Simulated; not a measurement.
# Simulated STM of Re(0001)-(√3×√3)R30°-Ce, hcp site, part 2 of 4

What would an STM show on Re(0001)-(√3×√3)R30°-Ce, hcp site at several biases?

Plane-wave DFT, LDA, built-in PAW (the session's first sound run).

So far, work function, upper face (eV): step 2 (relaxing the slab) 2.89.

## Step 3: Band densities for the images

This step: plane-wave DFT, LDA, built-in PAW; Tersoff-Hamann images.

In the Tersoff-Hamann model the current follows the density of the states between the Fermi level and the bias, at the tip's place. That density is a faint tail, so the mesh is dense, empty bands are added and converged tightly, and narrow windows give the spectrum.

File input.yaml:

```yaml
crystal:
  lattice:
    - [4.7804602289, 0.0, 0.0]
    - [2.3902301144, 4.14, 0.0]
    - [0.0, 0.0, 26.9368537587]
  atoms:
    - { symbol: Re, position: [0.0, 0.3333333333, 0.3155528139] }
    - { symbol: Re, position: [0.3333333333, 0.6666666667, 0.3155528139] }
    - { symbol: Re, position: [0.6666666667, 0.0, 0.3155528139] }
    - { symbol: Re, position: [-1.7e-09, 0.0, 0.3982907616] }
    - { symbol: Re, position: [0.333333335, 0.3333333317, 0.3982907616] }
    - { symbol: Re, position: [0.6666666667, 0.6666666683, 0.3982907616] }
    - { symbol: Re, position: [0.0, 0.3333333333, 0.479742226] }
    - { symbol: Re, position: [0.3333333333, 0.6666666667, 0.479742226] }
    - { symbol: Re, position: [0.6666666667, 0.0, 0.4833539895] }
    - { symbol: Re, position: [0.0107584051, 0.0, 0.5594574702] }
    - { symbol: Re, position: [0.3225749282, 0.3440917385, 0.5594574702] }
    - { symbol: Re, position: [0.6666666667, 0.6559082615, 0.5594574702] }
    - { symbol: Ce, position: [0.6666666667, 1.0, 0.6375891014] }
kpoints:
  mp_grid: { grid: [18, 18, 1] }
hamiltonian:
  xc: lda
scf:
  occupations: { method: fermi_dirac, width: 0.05 }
  convergence: { dr2_threshold: 1.0e-09 }
  n_extra_bands: 26
efield:
  axis: 3
  dipole_correction: true
  ramp_position: 0.97
  ramp_width: 0.06
output:
  band_densities:
    - { e_range: [-0.05, 0] }
    - { e_range: [-0.4, 0] }
    - { e_range: [-1.2, 0] }
    - { e_range: [0, 0.05] }
    - { e_range: [0, 0.4] }
    - { e_range: [0, 1.2] }
    - { e_range: [-2.0, -1.8] }
    - { e_range: [-1.8, -1.6] }
    - { e_range: [-1.6, -1.4] }
    - { e_range: [-1.4, -1.2] }
    - { e_range: [-1.2, -1.0] }
    - { e_range: [-1.0, -0.8] }
    - { e_range: [-0.8, -0.6] }
    - { e_range: [-0.6, -0.4] }
    - { e_range: [-0.4, -0.2] }
    - { e_range: [-0.2, 0.0] }
    - { e_range: [0.0, 0.2] }
    - { e_range: [0.2, 0.4] }
    - { e_range: [0.4, 0.6] }
    - { e_range: [0.6, 0.8] }
    - { e_range: [0.8, 1.0] }
    - { e_range: [1.0, 1.2] }
    - { e_range: [1.2, 1.4] }
    - { e_range: [1.4, 1.6] }
    - { e_range: [1.6, 1.8] }
    - { e_range: [1.8, 2.0] }
  band_residual_tolerance: 0.0001
  dos: { projected: true, e_range: [-5, 4] }
  write_potential: true
  write_density: true
  volumetric_format: npy
```

On the command line:

```console
> dft run input.yaml --threads 4 --pin off --max-ram 12288MiB --backend cpu --events-out ev --progress --plain --runs-dir out
```

Numbers of over 12 decimals in the logs are rounded to 6 here.

Output:

```text
Ce: projections on atomic orbitals take those of the free atom [Kr 4d10] 4f1 5s2 5p6 5d1 6s2, of charge +0.00 (hamiltonian.pseudopotentials.projection_atoms); the dataset's partial waves leave at most 1.4e-5 of an orbital's norm unspanned inside its sphere
[...]
Crystal: 13 atoms, lattice volume = 533.110 Å³
Basis set: ecut = 420 eV, 10261 PW (Γ)
Bands: 122, of which v1, the nominal top of the filled ones, is band 96 counted from 1 (95 counted from 0)
Symmetry: 6 space group operations
[...]
k-points: 37 of 324 (time reversal used)
[...]
SCF iter   1: F=—  HF=-133682.483734 eV  |F-HF|=—  |Δ(HF+E_count)|=         —  Δρ=9.14e-3  dr2=1.19e0  ethr=1.77e-3  p=0.259 e·Å  D=8.81e-2 V/Å  ΔV_dip=-2.37 eV  dr2_dipole=8.98e-2  V_vac-E_F(+/−)=2.96/5.33 eV  ⟨swp⟩=9.4  Hψ=21715  notcnv=0  defer=106
[...]
SCF iter  12: F=-133682.418833 eV  HF=-133682.418833 eV  |F-HF|=1.25e-9  |Δ(HF+E_count)|=  4.95e-10  Δρ=1.67e-7  dr2=8.33e-10  ethr=1.00e-12  p=0.272 e·Å  D=9.22e-2 V/Å  ΔV_dip=-2.48 eV  dr2_dipole=2.74e-10  V_vac-E_F(+/−)=2.86/5.35 eV  ⟨swp⟩=20.5  Hψ=16864  notcnv=0
SCF 1 converged in 12 iterations: F = -133682.418833 eV  dr2 = 8.33e-10
[...]
NSCF: frozen V_eff on 37 k-points
efield: sawtooth ramp at fractional position 0.9700 (kept from the solve that this one continues, or follows in the run), width 0.0600; the density the first Hamiltonian is built on has a dipole p = 0.272 e·Å; the dipole correction subtracts the counter field D = 9.22e-2 V/Å, which shifts the + side's vacuum level by -2.48 eV against the − side's; the planar-averaged density in the ramp window peaks in size at 8.0e-7 e/Å³
[...]
SCF converged after 12 iterations
Free energy (F): -133682.418833 eV
[...]
Internal energy: -133682.293877 eV  (E = F + TS)
E sigma→0 (E₀):  -133682.356355 eV
Entropy (-TS):   -0.124956 eV (-9.612 meV/atom)
Fermi energy:    6.285509 eV
Dipole field:    D = 0.092163 V/Å  (p = 0.271527 e·Å, saw-weighted, corrected)
Work function:   Φ+ = 2.8639 eV   Φ− = 5.3465 eV
[...]
--- Band table (eV; the first three rows and the last of 37) ---
  k-point 0: bands = [... 92 lower, 5.2640, 5.3532, 5.9983, 5.9983, 6.2714, 6.2714, 6.4220, 6.6148, ... 22 higher]
  k-point 1: bands = [... 92 lower, 5.2965, 5.4157, 5.9651, 5.9846, 6.2501, 6.2667, 6.3754, 6.6130, ... 22 higher]
  k-point 2: bands = [... 92 lower, 5.3902, 5.4627, 5.8779, 5.9417, 6.1571, 6.2666, 6.2696, 6.6012, ... 22 higher]
  k-point 36: bands = [... 92 lower, 5.7929, 5.9417, 6.4254, 6.4254, 6.5079, 6.6104, 6.6597, 6.6606, ... 22 higher]
--- Band densities, each state counted as filled ---
  window                                       electrons  max residual (eV)  cut levels
  e_range: [-0.05, 0]                           1.086420             3.8e-6           0
  e_range: [-0.4, 0]                            4.759259             3.8e-6           0
  e_range: [-1.2, 0]                           18.018519             3.8e-6           0
  e_range: [0, 0.05]                            0.666667             7.6e-6           0
  e_range: [0, 0.4]                            12.098765             4.9e-5           0
  e_range: [0, 1.2]                            25.555556             4.2e-5           0
  e_range: [-2, -1.8]                           3.043210             1.4e-6           0
  e_range: [-1.8, -1.6]                         3.086420             1.4e-6           0
  e_range: [-1.6, -1.4]                         5.598765             1.3e-6           0
  e_range: [-1.4, -1.2]                         4.166667             1.9e-6           0
  e_range: [-1.2, -1]                           3.438272             2.6e-6           0
  e_range: [-1, -0.8]                           3.777778             2.5e-6           0
  e_range: [-0.8, -0.6]                         2.617284             2.3e-6           0
  e_range: [-0.6, -0.4]                         3.425926             2.3e-6           0
  e_range: [-0.4, -0.2]                         1.820988             2.4e-6           0
  e_range: [-0.2, 0]                            2.938272             3.8e-6           0
  e_range: [0, 0.2]                             2.716049             2.4e-5           0
  e_range: [0.2, 0.4]                           9.382716             4.9e-5           0
  e_range: [0.4, 0.6]                           6.061728             4.7e-5           0
  e_range: [0.6, 0.8]                           2.858025             3.1e-5           0
  e_range: [0.8, 1]                             2.314815             2.9e-5           0
  e_range: [1, 1.2]                             2.222222             3.0e-5           0
  e_range: [1.2, 1.4]                           2.450617             3.4e-5           0
  e_range: [1.4, 1.6]                           1.993827             3.4e-5           0
  e_range: [1.6, 1.8]                           2.376543             2.2e-6           0
  e_range: [1.8, 2]                             2.135802             3.2e-6           0
```

It took 4.3 min on 4 threads of Arm Neoverse V1, shared host; peak memory 3.2 GiB; 17 min of CPU time.

In the SCF lines HF is the Harris–Foulkes energy and dr2 the Hartree energy of the density residual, in eV; the loop may stop once dr2 is under the threshold and the program's other checks hold. Hψ counts applications of the Hamiltonian.

This step gave:

* energy at zero smearing: -133682.3564 eV
* work function, upper face: 2.864 eV
* work function, lower face: 5.347 eV
* dipole along the normal: 0.2715 e·Å
* decay constant at -0.05 V: 0.8217 Å⁻¹
* decay constant at -0.4 V: 0.8671 Å⁻¹
* decay constant at -1.2 V: 0.8943 Å⁻¹
* decay constant at +0.05 V: 0.8456 Å⁻¹
* decay constant at +0.4 V: 0.8438 Å⁻¹
* decay constant at +1.2 V: 0.7835 Å⁻¹
* step between the vacuum levels: -2.483 eV

Tip height over the top atom over a1 and a2. Constant current at the density 1.571e-03 e/Å^3, sample bias +0.4 V.

Values in Å, 16 rows by 16 columns:
```
3.01 2.96 2.92 2.91 2.91 2.94 2.98 3.04 3.10 3.14 3.17 3.19 3.18 3.16 3.12 3.06
3.02 2.97 2.93 2.91 2.90 2.92 2.95 3.00 3.05 3.10 3.14 3.16 3.17 3.15 3.12 3.07
3.02 2.98 2.94 2.91 2.90 2.90 2.92 2.96 3.01 3.05 3.09 3.12 3.13 3.12 3.10 3.06
3.01 2.97 2.94 2.91 2.89 2.89 2.90 2.93 2.96 3.00 3.04 3.07 3.08 3.09 3.07 3.04
2.99 2.96 2.93 2.91 2.89 2.88 2.89 2.90 2.92 2.96 2.99 3.01 3.03 3.04 3.03 3.01
2.96 2.94 2.92 2.91 2.89 2.89 2.89 2.89 2.90 2.92 2.94 2.96 2.98 2.99 2.99 2.98
2.94 2.93 2.92 2.91 2.90 2.90 2.90 2.90 2.90 2.90 2.92 2.93 2.94 2.95 2.95 2.94
2.91 2.91 2.91 2.91 2.91 2.92 2.92 2.92 2.91 2.91 2.91 2.91 2.91 2.92 2.92 2.92
2.90 2.90 2.90 2.92 2.93 2.94 2.95 2.95 2.94 2.94 2.93 2.92 2.91 2.90 2.90 2.90
2.89 2.89 2.90 2.92 2.94 2.96 2.98 2.99 2.99 2.98 2.96 2.94 2.92 2.91 2.89 2.89
2.88 2.89 2.90 2.92 2.96 2.99 3.01 3.03 3.04 3.03 3.01 2.99 2.96 2.93 2.91 2.89
2.89 2.89 2.90 2.93 2.96 3.00 3.04 3.07 3.08 3.09 3.07 3.04 3.01 2.97 2.94 2.91
2.91 2.90 2.90 2.92 2.96 3.01 3.05 3.09 3.12 3.13 3.12 3.10 3.06 3.02 2.98 2.94
2.93 2.91 2.90 2.92 2.95 3.00 3.05 3.10 3.14 3.16 3.17 3.15 3.12 3.07 3.02 2.97
2.96 2.92 2.91 2.91 2.94 2.98 3.04 3.10 3.14 3.17 3.19 3.18 3.16 3.12 3.06 3.01
2.99 2.94 2.92 2.91 2.93 2.96 3.02 3.07 3.13 3.17 3.19 3.19 3.18 3.14 3.10 3.04
```
Columns: a1 from 0 to 0.938; rows upwards: a2 from 0 to 0.938.

Tip height over the top atom over a1 and a2. Constant current at the density 1.297e-04 e/Å^3, sample bias +0.4 V.

Ten even steps from '0' (4.475 Å) to '9' (4.553 Å):
```
3210013468999875
4210012356888875
4210001235677765
3210000123456655
3210000012234443
2110000001122332
1110000000011111
0000000000000000
0000111111110000
0001122332211000
0001223444332100
0001234566553210
0001235677765421
1001235688887542
2100134689998753
2100124578999864
```
Columns: a1 from 0 to 0.938; rows upwards: a2 from 0 to 0.938.

Tip height over the top atom over a1 and a2. Constant current at the density 3.940e-03 e/Å^3, sample bias +1.2 V.

Ten even steps from '0' (2.93 Å) to '9' (3.08 Å):
```
5321245789999987
5421124578999987
6421012456788987
6421001235677887
5431000123456666
4431000012234455
3322100011222333
2222111122221111
0112223333322100
0012234455443100
0012345666654310
0012356778876421
1012456788987642
2112457899998754
3212457899999875
4222356899999976
```
Columns: a1 from 0 to 0.938; rows upwards: a2 from 0 to 0.938.

Tip height over the top atom over a1 and a2. Constant current at the density 1.065e-04 e/Å^3, sample bias -0.05 V.

Values in Å, 16 rows by 16 columns:
```
3.004 2.996 2.991 2.991 2.998 3.008 3.017 3.020 3.016 3.006 2.995 2.990 2.993 3.001 3.008 3.009
3.009 3.000 2.991 2.987 2.990 2.998 3.008 3.015 3.016 3.011 3.004 2.999 2.999 3.005 3.011 3.013
3.014 3.005 2.994 2.986 2.984 2.988 2.996 3.005 3.010 3.011 3.009 3.006 3.007 3.011 3.016 3.018
3.018 3.010 2.998 2.987 2.980 2.980 2.985 2.993 3.000 3.005 3.007 3.008 3.011 3.015 3.019 3.021
3.018 3.012 3.001 2.990 2.981 2.977 2.979 2.984 2.990 2.996 3.000 3.004 3.008 3.013 3.018 3.020
3.014 3.010 3.002 2.992 2.983 2.978 2.978 2.981 2.985 2.989 2.993 2.996 3.000 3.005 3.010 3.014
3.005 3.004 3.000 2.993 2.987 2.983 2.982 2.984 2.987 2.989 2.990 2.991 2.992 2.995 2.999 3.003
2.994 2.996 2.995 2.992 2.989 2.988 2.989 2.991 2.994 2.996 2.995 2.992 2.989 2.988 2.989 2.991
2.984 2.987 2.989 2.990 2.991 2.992 2.995 2.999 3.003 3.005 3.004 3.000 2.993 2.987 2.983 2.982
2.978 2.981 2.985 2.989 2.993 2.996 3.000 3.005 3.010 3.014 3.014 3.010 3.002 2.992 2.983 2.978
2.977 2.979 2.984 2.990 2.996 3.000 3.004 3.008 3.013 3.018 3.020 3.018 3.012 3.001 2.990 2.981
2.980 2.980 2.985 2.993 3.000 3.005 3.007 3.008 3.011 3.015 3.019 3.021 3.018 3.010 2.998 2.987
2.986 2.984 2.988 2.996 3.005 3.010 3.011 3.009 3.006 3.007 3.011 3.016 3.018 3.014 3.005 2.994
2.991 2.987 2.990 2.998 3.008 3.015 3.016 3.011 3.004 2.999 2.999 3.005 3.011 3.013 3.009 3.000
2.996 2.991 2.991 2.998 3.008 3.017 3.020 3.016 3.006 2.995 2.990 2.993 3.001 3.008 3.009 3.004
3.000 2.993 2.991 2.995 3.005 3.015 3.021 3.020 3.011 2.998 2.988 2.987 2.993 3.003 3.008 3.006
```
Columns: a1 from 0 to 0.938; rows upwards: a2 from 0 to 0.938.

Density over a1 and a2. Constant height 4.5 Å over the top atom, sample bias +0.4 V.

Values in units of 1e-4 e/Å³, 16 rows by 16 columns:
```
1.3 1.3 1.3 1.3 1.3 1.3 1.3 1.3 1.4 1.4 1.4 1.4 1.4 1.4 1.4 1.3
1.3 1.3 1.3 1.3 1.3 1.3 1.3 1.3 1.3 1.4 1.4 1.4 1.4 1.4 1.4 1.3
1.3 1.3 1.3 1.3 1.2 1.2 1.3 1.3 1.3 1.3 1.4 1.4 1.4 1.4 1.4 1.3
1.3 1.3 1.3 1.3 1.2 1.2 1.2 1.3 1.3 1.3 1.3 1.3 1.4 1.4 1.3 1.3
1.3 1.3 1.3 1.3 1.2 1.2 1.2 1.2 1.3 1.3 1.3 1.3 1.3 1.3 1.3 1.3
1.3 1.3 1.3 1.3 1.2 1.2 1.2 1.2 1.3 1.3 1.3 1.3 1.3 1.3 1.3 1.3
1.3 1.3 1.3 1.3 1.2 1.2 1.2 1.2 1.2 1.3 1.3 1.3 1.3 1.3 1.3 1.3
1.3 1.3 1.3 1.3 1.3 1.3 1.3 1.3 1.3 1.3 1.3 1.3 1.3 1.3 1.3 1.3
1.2 1.2 1.3 1.3 1.3 1.3 1.3 1.3 1.3 1.3 1.3 1.3 1.3 1.2 1.2 1.2
1.2 1.2 1.3 1.3 1.3 1.3 1.3 1.3 1.3 1.3 1.3 1.3 1.3 1.3 1.2 1.2
1.2 1.2 1.2 1.3 1.3 1.3 1.3 1.3 1.3 1.3 1.3 1.3 1.3 1.3 1.3 1.2
1.2 1.2 1.2 1.3 1.3 1.3 1.3 1.3 1.4 1.4 1.3 1.3 1.3 1.3 1.3 1.3
1.3 1.2 1.2 1.3 1.3 1.3 1.3 1.4 1.4 1.4 1.4 1.4 1.3 1.3 1.3 1.3
1.3 1.3 1.3 1.3 1.3 1.3 1.3 1.4 1.4 1.4 1.4 1.4 1.4 1.3 1.3 1.3
1.3 1.3 1.3 1.3 1.3 1.3 1.3 1.4 1.4 1.4 1.4 1.4 1.4 1.4 1.3 1.3
1.3 1.3 1.3 1.3 1.3 1.3 1.3 1.3 1.4 1.4 1.4 1.4 1.4 1.4 1.4 1.3
```
Columns: a1 from 0 to 0.938; rows upwards: a2 from 0 to 0.938.

The local density of states 4 A over the top atom by energy, zero at the Fermi level; values in e/(Å³ eV):

| energy (eV) | mean over the cell | over Ce (atom 13) |
| --- | --- | --- |
| -1.90 | 1.4e-5 | 2.5e-5 |
| -1.70 | 1.6e-5 | 2.5e-5 |
| -1.50 | 1.2e-4 | 1.7e-4 |
| -1.30 | 1.1e-4 | 1.6e-4 |
| -1.10 | 5.6e-5 | 7.9e-5 |
| -0.90 | 5.0e-4 | 6.0e-4 |
| -0.70 | 1.2e-4 | 1.4e-4 |
| -0.50 | 1.6e-4 | 2.3e-4 |
| -0.30 | 1.4e-4 | 1.9e-4 |
| -0.10 | 2.3e-4 | 2.5e-4 |
| -0.03 | 4.5e-4 | 4.4e-4 |
| 0.03 | 3.9e-4 | 4.2e-4 |
| 0.10 | 5.0e-4 | 5.5e-4 |
| 0.30 | 0.00104 | 0.00122 |
| 0.50 | 5.0e-4 | 3.4e-4 |
| 0.70 | 4.1e-4 | 3.9e-4 |
| 0.90 | 9.3e-4 | 0.00101 |
| 1.10 | 9.4e-4 | 8.6e-4 |
| 1.30 | 0.00683 | 0.00740 |
| 1.50 | 0.00215 | 0.00226 |
| 1.70 | 0.00181 | 0.00156 |
| 1.90 | 0.00417 | 0.00474 |

States from 0 to 0.05 eV. The planar mean of the window's density by height over the top atom:

| height over the top atom (Å) | planar mean of the window's density (e/Å³) |
| --- | --- |
| 1.50 | 6.2e-4 |
| 1.75 | 4.9e-4 |
| 2.00 | 3.7e-4 |
| 2.25 | 2.7e-4 |
| 2.50 | 2.0e-4 |
| 2.75 | 1.4e-4 |
| 3.00 | 9.8e-5 |
| 3.25 | 6.7e-5 |
| 3.50 | 4.5e-5 |
| 3.75 | 3.0e-5 |
| 4.00 | 2.0e-5 |
| 4.25 | 1.3e-5 |
| 4.50 | 8.2e-6 |
| 4.75 | 5.2e-6 |
| 5.00 | 3.3e-6 |
| 5.25 | 2.1e-6 |
| 5.50 | 1.3e-6 |
| 5.75 | 8.4e-7 |
| 6.00 | 5.2e-7 |
| 6.25 | 3.3e-7 |
| 6.50 | 2.1e-7 |
| 6.75 | 1.3e-7 |
| 7.00 | 8.0e-8 |
| 7.25 | 5.0e-8 |

Projected DOS per atom over height of the atomic layer and energy from the Fermi level. Layers: Re3 Re3 Re3 Re3 Ce from below.

Ten even steps from '0' (0.1 states/eV) to '9' (23.6 states/eV), each cell a mean:
```
00000
00000
00000
00000
00001
00006
00009
00001
00000
00000
00000
00000
00000
00000
00000
00000
00000
00000
00000
00000
00000
00000
```
Columns: height of the atomic layer (Å) from 8.5 to 17.2; rows upwards: energy from the Fermi level (eV) from -4.97 to 2.38.

Band density in the ca plane at fractional y = 0.000, with atoms of Re and Ce within 0.2 Å of it.

Ten steps, logarithmic in the rise over the least value, from '0' (0.00 Å⁻³) to '9' (0.25 Å⁻³), each cell a mean:
```
00001244321000011233344431110000000000000000
22111244311011111122344542321000000000000000
44332122111123321111234677641000000000000000
44331000001223332000012589852000000000000000
33431000001222232000000489952000000000000000
33432011111122221000112367641000000000000000
12321012210012210000111124311000000000000000
11210012210011110000000012211000000000000000
01110012210011100000000001110000000000000000
00110023320011100001100000000000000000000000
11000023431011110132221110000000000000000000
10001123431001110243321111000000000000000000
00000133331000110243322221000000000000000000
```
Columns run along c (16.0 Å, from fractional 0.30 to 0.90 of the cell), rows up along a (4.8 Å). Atoms in or near the plane, at fractional coordinates: Re at (0.32, 0.67), Re at (0.40, 0.00), Re at (0.48, 0.67), Re at (0.56, 0.01), Ce at (0.64, 0.67).

Band density in the ca plane at fractional y = 0.000, with atoms of Re and Ce within 0.2 Å of it.

Values in Å⁻³, 7 rows by 16 columns, each cell a mean:
```
0.02 0.02 0.06 0.02 0.01 0.01 0.03 0.04 0.05 0.01 0.01 0.00 0.00 0.00 0.00 0.00
0.06 0.03 0.02 0.01 0.02 0.03 0.01 0.01 0.09 0.21 0.01 0.00 0.00 0.00 0.00 0.00
0.06 0.03 0.01 0.01 0.02 0.03 0.00 0.01 0.08 0.36 0.01 0.00 0.00 0.00 0.00 0.00
0.03 0.02 0.01 0.01 0.01 0.02 0.00 0.01 0.01 0.04 0.01 0.00 0.00 0.00 0.00 0.00
0.02 0.01 0.01 0.01 0.01 0.01 0.00 0.01 0.01 0.01 0.00 0.00 0.00 0.00 0.00 0.00
0.02 0.01 0.03 0.03 0.01 0.01 0.01 0.02 0.01 0.01 0.00 0.00 0.00 0.00 0.00 0.00
0.01 0.01 0.04 0.04 0.01 0.01 0.04 0.04 0.03 0.01 0.00 0.00 0.00 0.00 0.00 0.00
```
Columns run along c (16.0 Å, from fractional 0.30 to 0.90 of the cell), rows up along a (4.8 Å). Atoms in or near the plane, at fractional coordinates: Re at (0.32, 0.67), Re at (0.40, 0.00), Re at (0.48, 0.67), Re at (0.56, 0.01), Ce at (0.64, 0.67).

Band density in the ca plane at fractional y = 0.000, with atoms of Re and Ce within 0.2 Å of it.

Ten steps, logarithmic in the rise over the least value, from '0' (0.00 × 1e-1 Å⁻³) to '9' (9.98 × 1e-1 Å⁻³), each cell a mean:
```
44334566664333334566666543222110000000000000
55554566654344554565666654332211000000000000
66765444443456665444455677643211000000000000
66764322233466665332344589853211000000000000
66664322223466665332334589953221000000000000
77664333333456654333344467743211000000000000
55543334433245543333333335432211000000000000
44432234432234432233333223322110000000000000
44322234432234432223332222221110000000000000
44332234432234432234433222211110000000000000
44433455653334432455553322211100000000000000
44333566664333322576664332211100000000000000
33333566665322223576665432211110000000000000
```
Columns run along c (16.0 Å, from fractional 0.30 to 0.90 of the cell), rows up along a (4.8 Å). Atoms in or near the plane, at fractional coordinates: Re at (0.32, 0.67), Re at (0.40, 0.00), Re at (0.48, 0.67), Re at (0.56, 0.01), Ce at (0.64, 0.67).

By hand: a state at energy E under a flat barrier decays with κ = 0.512 √(barrier in eV) Å⁻¹. For the window at +0.05 V the mean barrier is 2.86 − (+0.03) = 2.84 eV, so κ = 0.86 Å⁻¹ for states at the zone centre; the fit gives 0.85 Å⁻¹. The two agree.

Over the biases and setpoints the corrugation runs from 0.0081 to 0.35 Å.

(Part 2 of 4 ends here.)

[Logs are printed without paths, hosts, clocks, repeated set-up lines and the standing remarks that a program may print on its own settings, such as how far it seeks lower states.]

[Hosts, paths, dates, database ids (printed as entryN), source tags and the programs' standing remarks are cut or masked in the printed files.]
